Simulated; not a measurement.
# Amorphous C: valence band and core levels, part 2 of 7

Wanted: XPS lines and valence band of amorphous C, from a random start taken through short hot and cool dynamics.

DFT, LDA, plane-wave PAW, scalar-relativistic; PAW set soft_1.

So far: The starting structure; Relaxation.

## 3. Dynamics at 3500 K

A short run with the thermostat set to 3500 K, starting from rest and too brief to equilibrate, lets the random network rearrange; the cutoff and mesh are cut down, since only a plausible structure is wanted. It starts from the last accepted geometry of the run before, which hadn't met its force target.

File input.yaml:

```yaml
crystal:
  lattice:
    - [6.8554839657, 0.0, 0.0]
    - [0.0, 6.8554839657, 0.0]
    - [0.0, 0.0, 6.8554839657]
  atoms:
    - { symbol: C, position: [-0.01427164, 0.1568429, 0.87841457] }
    - { symbol: C, position: [0.57491025, 0.16111962, 0.39889175] }
    - { symbol: C, position: [0.53718571, 0.26595817, 0.57487801] }
    - { symbol: C, position: [0.02758974, 0.24097876, 0.52561249] }
    - { symbol: C, position: [0.45402849, 0.63682696, 0.66768503] }
    - { symbol: C, position: [0.94489011, 0.14392507, 0.6765852] }
    - { symbol: C, position: [0.69637082, 0.32473769, 0.05603149] }
    - { symbol: C, position: [0.98665332, 0.21904785, 0.32756608] }
    - { symbol: C, position: [0.95628537, 0.57354725, 0.38093634] }
    - { symbol: C, position: [0.81649611, -0.02153356, 0.65429502] }
    - { symbol: C, position: [0.30870424, 0.78710242, 0.67189436] }
    - { symbol: C, position: [0.61566259, 0.87373087, 0.33190757] }
    - { symbol: C, position: [0.77110019, 0.92363647, 0.18477893] }
    - { symbol: C, position: [0.88504094, 0.38879983, 0.43386609] }
    - { symbol: C, position: [0.21354393, 0.73990662, 0.22442311] }
    - { symbol: C, position: [0.41061448, 0.617025, 0.19717893] }
    - { symbol: C, position: [0.45584718, 1.01981611, 0.29442575] }
    - { symbol: C, position: [0.8656534, 0.20243385, 1.02315825] }
    - { symbol: C, position: [0.57964208, 0.65010859, 1.04166781] }
    - { symbol: C, position: [0.29962057, 0.06301335, 0.18163313] }
    - { symbol: C, position: [0.20823986, 0.90247312, 0.06633667] }
    - { symbol: C, position: [0.44109329, 0.46478469, 0.80040403] }
    - { symbol: C, position: [1.0403407, 0.62606711, 0.20621345] }
    - { symbol: C, position: [0.70497663, 0.41285765, 0.56593087] }
    - { symbol: C, position: [0.38070864, 0.39693609, 0.21462088] }
    - { symbol: C, position: [0.91592848, 0.64961526, 0.72907792] }
    - { symbol: C, position: [0.87345197, 0.83920508, 0.82696146] }
    - { symbol: C, position: [0.57889276, 0.30357609, 0.21996726] }
    - { symbol: C, position: [0.24157974, 0.87001691, 0.84275684] }
    - { symbol: C, position: [0.90606922, 0.61565165, 1.06047962] }
    - { symbol: C, position: [0.77630595, 0.50362177, 0.75169485] }
    - { symbol: C, position: [0.56607455, 0.67279845, 0.33207298] }
    - { symbol: C, position: [0.39553561, 0.29957564, 0.70159919] }
    - { symbol: C, position: [0.88350524, 0.08612827, 0.19446009] }
    - { symbol: C, position: [0.01486824, 0.68459674, 0.54478065] }
    - { symbol: C, position: [0.05797009, 0.94916844, 0.90465415] }
    - { symbol: C, position: [0.22350807, 0.2635423, 0.21816009] }
    - { symbol: C, position: [0.62668938, 0.47679653, 0.91798785] }
    - { symbol: C, position: [0.18294478, 0.78213049, 0.49356107] }
    - { symbol: C, position: [0.7621847, 0.78091861, 1.02573736] }
    - { symbol: C, position: [0.57308193, 0.58118537, 0.51565929] }
    - { symbol: C, position: [0.69259662, 0.9883381, 0.49737962] }
kpoints:
  mp_grid: { grid: [1, 1, 1] }
scf:
  occupations: { method: fermi_dirac, width: 0.1 }
  n_extra_bands: 27
hamiltonian:
  xc: lda
  pseudopotentials: { kind: paw, paw: { folder: soft_1 }, xc_functional: pbe }
output:
  forces: true
basis:
  ecutwfc: 320
md:
  timestep: 1.5
  n_steps: 495
  ensemble: nvt_langevin
  temperature: 3500
  seed: 2
```

Command:

```bash
$ dft run input.yaml --threads 8 --pin off --max-ram 23552MiB --backend cpu --events-out ev --progress --plain --runs-dir out
```

Numbers of over 12 decimals in the logs are rounded to 6 here.

Log:

```text
Warning: md: disabling space-group detection — thermal motion breaks the input geometry's symmetry, so no spatial operation reduces the k-mesh or symmetrises the density; time reversal is kept, so that k and −k are solved as one point where they differ and the mesh holds both, and exact exchange and, on two spinor components, a DFT+U term hold to it where the run has them: on two components no moment then forms, and  [...]
[...]
Crystal: 42 atoms, lattice volume = 322.192 Å³
Basis set: ecut = 320 eV, 4139 PW (Γ)
Bands: 111, of which v1, the nominal top of the filled ones, is band 84 counted from 1 (83 counted from 0)
Symmetry: 1 space group operations
k-points: 1
[...]
SCF iter   1: F=—  HF=-10177.825846 eV  |F-HF|=—  |Δ(HF+E_count)|=         —  Δρ=1.29e-1  dr2=4.79e1  ethr=3.10e-3  ⟨swp⟩=6.0  Hψ=481  notcnv=0  defer=7
[...]
SCF iter  11: F=-10158.128261 eV  HF=-10158.128261 eV  |F-HF|=6.91e-11  |Δ(HF+E_count)|=   2.51e-8  Δρ=1.18e-6  dr2=5.89e-9  ethr=2.50e-11  ⟨swp⟩=4.0  Hψ=348  notcnv=0
SCF 1 converged in 11 iterations: F = -10158.128261 eV  dr2 = 5.89e-9
[...]
md step     0: t =     0.00 fs  T =     0.0 K  F+E_penalty+E_count = -10158.12826091 eV  E_kin = 0.000000 eV  (11 SCF iters)
[...]
SCF iter   7: F=-10158.118911 eV  HF=-10158.118911 eV  |F-HF|=2.22e-8  |Δ(HF+E_count)|=   2.53e-8  Δρ=3.39e-6  dr2=3.31e-8  ethr=2.50e-11  ⟨swp⟩=4.0  Hψ=347  notcnv=0
SCF 2 converged in 7 iterations: F = -10158.118911 eV  dr2 = 3.31e-8
[...]
md step     1: t =     1.50 fs  T =   118.2 K  F+E_penalty+E_count = -10158.11891136 eV  E_kin = 0.641505 eV  (7 SCF iters)
[...]
SCF iter   8: F=-10158.025948 eV  HF=-10158.025948 eV  |F-HF|=1.23e-8  |Δ(HF+E_count)|=   2.14e-9  Δρ=2.16e-6  dr2=1.68e-8  ethr=2.50e-11  ⟨swp⟩=4.0  Hψ=345  notcnv=0
SCF 3 converged in 8 iterations: F = -10158.025948 eV  dr2 = 1.68e-8
[...]
md step     2: t =     3.00 fs  T =   231.9 K  F+E_penalty+E_count = -10158.02594766 eV  E_kin = 1.258864 eV  (8 SCF iters)
[... from here on, the SCF cycles and remarks between the steps are left out ...]
md step     3: t =     4.50 fs  T =   319.5 K  F+E_penalty+E_count = -10157.79628897 eV  E_kin = 1.734495 eV  (8 SCF iters)
md step     4: t =     6.00 fs  T =   344.7 K  F+E_penalty+E_count = -10157.48639179 eV  E_kin = 1.871379 eV  (8 SCF iters)
md step     5: t =     7.50 fs  T =   344.2 K  F+E_penalty+E_count = -10157.13497487 eV  E_kin = 1.868582 eV  (7 SCF iters)
md step     6: t =     9.00 fs  T =   371.8 K  F+E_penalty+E_count = -10156.78703436 eV  E_kin = 2.018441 eV  (8 SCF iters)
md step     7: t =    10.50 fs  T =   400.9 K  F+E_penalty+E_count = -10156.46346426 eV  E_kin = 2.176444 eV  (8 SCF iters)
md step     8: t =    12.00 fs  T =   453.7 K  F+E_penalty+E_count = -10156.14770169 eV  E_kin = 2.463178 eV  (8 SCF iters)
md step     9: t =    13.50 fs  T =   480.8 K  F+E_penalty+E_count = -10155.76890260 eV  E_kin = 2.610181 eV  (8 SCF iters)
md step    10: t =    15.00 fs  T =   467.1 K  F+E_penalty+E_count = -10155.33972464 eV  E_kin = 2.535707 eV  (9 SCF iters)
md step    11: t =    16.50 fs  T =   505.3 K  F+E_penalty+E_count = -10155.04117807 eV  E_kin = 2.743438 eV  (8 SCF iters)
md step    12: t =    18.00 fs  T =   565.0 K  F+E_penalty+E_count = -10154.95299021 eV  E_kin = 3.067252 eV  (8 SCF iters)
md step    13: t =    19.50 fs  T =   678.2 K  F+E_penalty+E_count = -10154.95519478 eV  E_kin = 3.681778 eV  (8 SCF iters)
md step    14: t =    21.00 fs  T =   683.6 K  F+E_penalty+E_count = -10154.98502237 eV  E_kin = 3.711283 eV  (8 SCF iters)
md step    15: t =    22.50 fs  T =   716.9 K  F+E_penalty+E_count = -10155.02411106 eV  E_kin = 3.891776 eV  (7 SCF iters)
md step    16: t =    24.00 fs  T =   853.8 K  F+E_penalty+E_count = -10154.97932811 eV  E_kin = 4.635089 eV  (8 SCF iters)
md step    17: t =    25.50 fs  T =   938.9 K  F+E_penalty+E_count = -10154.80560506 eV  E_kin = 5.097258 eV  (8 SCF iters)
md step    18: t =    27.00 fs  T =   915.6 K  F+E_penalty+E_count = -10154.48139611 eV  E_kin = 4.970471 eV  (8 SCF iters)
md step    19: t =    28.50 fs  T =   948.4 K  F+E_penalty+E_count = -10154.00714973 eV  E_kin = 5.149003 eV  (7 SCF iters)
md step    20: t =    30.00 fs  T =   804.0 K  F+E_penalty+E_count = -10153.54877368 eV  E_kin = 4.364628 eV  (10 SCF iters)
md step    21: t =    31.50 fs  T =   869.9 K  F+E_penalty+E_count = -10153.23423317 eV  E_kin = 4.722745 eV  (8 SCF iters)
md step    22: t =    33.00 fs  T =   935.9 K  F+E_penalty+E_count = -10153.02877788 eV  E_kin = 5.081055 eV  (9 SCF iters)
md step    23: t =    34.50 fs  T =  1001.0 K  F+E_penalty+E_count = -10152.80567502 eV  E_kin = 5.434558 eV  (8 SCF iters)
md step    24: t =    36.00 fs  T =  1050.7 K  F+E_penalty+E_count = -10152.53513045 eV  E_kin = 5.704277 eV  (8 SCF iters)
md step    25: t =    37.50 fs  T =  1033.1 K  F+E_penalty+E_count = -10152.33524481 eV  E_kin = 5.608422 eV  (8 SCF iters)
md step    26: t =    39.00 fs  T =  1152.0 K  F+E_penalty+E_count = -10152.27370787 eV  E_kin = 6.254011 eV  (9 SCF iters)
md step    27: t =    40.50 fs  T =  1230.5 K  F+E_penalty+E_count = -10152.21025389 eV  E_kin = 6.680306 eV  (8 SCF iters)
md step    28: t =    42.00 fs  T =  1270.6 K  F+E_penalty+E_count = -10152.17507007 eV  E_kin = 6.898102 eV  (9 SCF iters)
md step    29: t =    43.50 fs  T =  1354.1 K  F+E_penalty+E_count = -10152.14709653 eV  E_kin = 7.351162 eV  (8 SCF iters)
md step    30: t =    45.00 fs  T =  1417.7 K  F+E_penalty+E_count = -10151.87694546 eV  E_kin = 7.696338 eV  (10 SCF iters)
md step    31: t =    46.50 fs  T =  1311.9 K  F+E_penalty+E_count = -10151.26570574 eV  E_kin = 7.122400 eV  (8 SCF iters)
md step    32: t =    48.00 fs  T =  1438.7 K  F+E_penalty+E_count = -10150.42306384 eV  E_kin = 7.810670 eV  (9 SCF iters)
md step    33: t =    49.50 fs  T =  1378.3 K  F+E_penalty+E_count = -10149.56712548 eV  E_kin = 7.482715 eV  (9 SCF iters)
md step    34: t =    51.00 fs  T =  1273.8 K  F+E_penalty+E_count = -10149.12704590 eV  E_kin = 6.915167 eV  (9 SCF iters)
md step    35: t =    52.50 fs  T =  1443.0 K  F+E_penalty+E_count = -10149.29597890 eV  E_kin = 7.834183 eV  (9 SCF iters)
md step    36: t =    54.00 fs  T =  1547.9 K  F+E_penalty+E_count = -10149.68768546 eV  E_kin = 8.403322 eV  (9 SCF iters)
md step    37: t =    55.50 fs  T =  1483.2 K  F+E_penalty+E_count = -10149.82294923 eV  E_kin = 8.051950 eV  (10 SCF iters)
md step    38: t =    57.00 fs  T =  1546.5 K  F+E_penalty+E_count = -10149.46578204 eV  E_kin = 8.395609 eV  (9 SCF iters)
md step    39: t =    58.50 fs  T =  1556.5 K  F+E_penalty+E_count = -10148.73735102 eV  E_kin = 8.449935 eV  (9 SCF iters)
[...]
md step    53: t =    79.50 fs  T =  1899.1 K  F+E_penalty+E_count = -10149.74626964 eV  E_kin = 10.310288 eV  (7 SCF iters)
md step    54: t =    81.00 fs  T =  1745.2 K  F+E_penalty+E_count = -10149.57591141 eV  E_kin = 9.474772 eV  (7 SCF iters)
md step    55: t =    82.50 fs  T =  1665.0 K  F+E_penalty+E_count = -10149.38480630 eV  E_kin = 9.039133 eV  (7 SCF iters)
md step    56: t =    84.00 fs  T =  1645.6 K  F+E_penalty+E_count = -10149.15771756 eV  E_kin = 8.933938 eV  (8 SCF iters)
md step    57: t =    85.50 fs  T =  1770.2 K  F+E_penalty+E_count = -10148.87464368 eV  E_kin = 9.610482 eV  (8 SCF iters)
md step    58: t =    87.00 fs  T =  1814.6 K  F+E_penalty+E_count = -10148.46534236 eV  E_kin = 9.851223 eV  (8 SCF iters)
md step    59: t =    88.50 fs  T =  1699.0 K  F+E_penalty+E_count = -10147.90041901 eV  E_kin = 9.223650 eV  (8 SCF iters)
md step    60: t =    90.00 fs  T =  1619.6 K  F+E_penalty+E_count = -10147.50523314 eV  E_kin = 8.792750 eV  (10 SCF iters)
md step    61: t =    91.50 fs  T =  1543.4 K  F+E_penalty+E_count = -10147.52056850 eV  E_kin = 8.379185 eV  (8 SCF iters)
md step    62: t =    93.00 fs  T =  1713.5 K  F+E_penalty+E_count = -10147.77797982 eV  E_kin = 9.302496 eV  (8 SCF iters)
md step    63: t =    94.50 fs  T =  1925.4 K  F+E_penalty+E_count = -10148.20180844 eV  E_kin = 10.452986 eV  (8 SCF iters)
SCF iter   1: F=—  HF=-10148.717451 eV  |F-HF|=—  |Δ(HF+E_count)|=         —  Δρ=2.42e-3  dr2=1.52e-2  ethr=1.71e-4  ⟨swp⟩=4.0  Hψ=267  notcnv=0  defer=10
[...]
SCF iter   8: F=-10148.709757 eV  HF=-10148.709757 eV  |F-HF|=2.78e-8  |Δ(HF+E_count)|=   3.86e-8  Δρ=2.50e-6  dr2=3.26e-8  ethr=2.50e-11  ⟨swp⟩=2.0  Hψ=384  notcnv=0
SCF 65 converged in 8 iterations: F = -10148.709757 eV  dr2 = 3.26e-8
[...]
md step    64: t =    96.00 fs  T =  2179.8 K  F+E_penalty+E_count = -10148.70975684 eV  E_kin = 11.834201 eV  (8 SCF iters)
SCF iter   1: F=—  HF=-10148.995590 eV  |F-HF|=—  |Δ(HF+E_count)|=         —  Δρ=2.30e-3  dr2=1.32e-2  ethr=9.04e-5  ⟨swp⟩=4.0  Hψ=331  notcnv=0  defer=10
[...]
SCF iter   5: F=—  HF=-10148.991464 eV  |F-
```

Run time: 4 min. Hardware: 8 threads of Arm Neoverse V1, shared host; peak memory 0.4 GiB; 24 min of CPU time.

Reading the cycles: dr2 is the Hartree energy of the density residual (eV), the measure of convergence; HF is the Harris–Foulkes estimate of the energy, which meets the free energy F at convergence.

The trajectory, sampled:

```csv
time (fs),T (K),potential (meV/atom)
0.0,0,0.0
49.5,1378,203.8
99.0,2429,220.7
148.5,2764,339.0
198.0,2699,360.8
247.5,2509,324.7
297.0,3407,251.0
346.5,2547,351.5
396.0,2871,261.5
445.5,3930,252.5
495.0,3085,324.6
544.5,3847,264.2
594.0,3497,230.9
643.5,4242,328.7
693.0,4132,267.2
742.5,4692,268.8
```

Mean square displacement at the end: C 0.99 Å².

From the last frames. Table of pair distribution g(r), C–C by r; read off at these points:

r (Å), pair distribution g(r), C–C and a bar:
```
     0.03       0.00 
     0.21       0.00 
     0.33       0.00 
     0.51       0.00 
     0.69       0.00 
     0.87       0.00 
     0.99       0.00 
     1.17       0.04 
     1.35       1.83 ###################
     1.47       2.89 ##############################
     1.53       1.63 #################
     1.65       0.71 #######
     1.83       0.13 #
     2.01       0.34 ####
     2.13       0.49 #####
     2.31       0.91 #########
     2.49       1.57 ################
     2.67       0.94 ##########
     2.79       1.10 ###########
     2.97       1.02 ###########
     3.15       0.97 ##########
     3.27       0.92 ##########
     3.45       1.13 ############
     3.63       0.99 ##########
     3.81       1.16 ############
     3.93       1.26 #############
     4.11       0.81 ########
     4.29       0.88 #########
     4.47       1.06 ###########
     4.59       1.17 ############
     4.77       0.95 ##########
```

Beyond half the shortest lattice vector, 3.4 Å, g(r) counts periodic images.

This step gave:

- free energy: -10146.8366 eV
- energy at zero smearing: -10146.7648 eV
- smearing term TS: 0.1438 eV
- Fermi energy: 8.416 eV
- gap by band count: 0.4697 eV
- symmetry operations: 1

[end of part 2 of 7]

[Logs are printed without paths, hosts, clocks, repeated set-up lines and the standing remarks that a program may print on its own settings, such as how far it seeks lower states.]

[Hosts, paths, dates, database ids (printed as entryN), source tags and the programs' standing remarks are cut or masked in the printed files.]

[Maps of the electrostatic potential energy from the program leave out the sawtooth potential of an applied field or a dipole correction, so their vacuum need not be flat; work functions include it.]
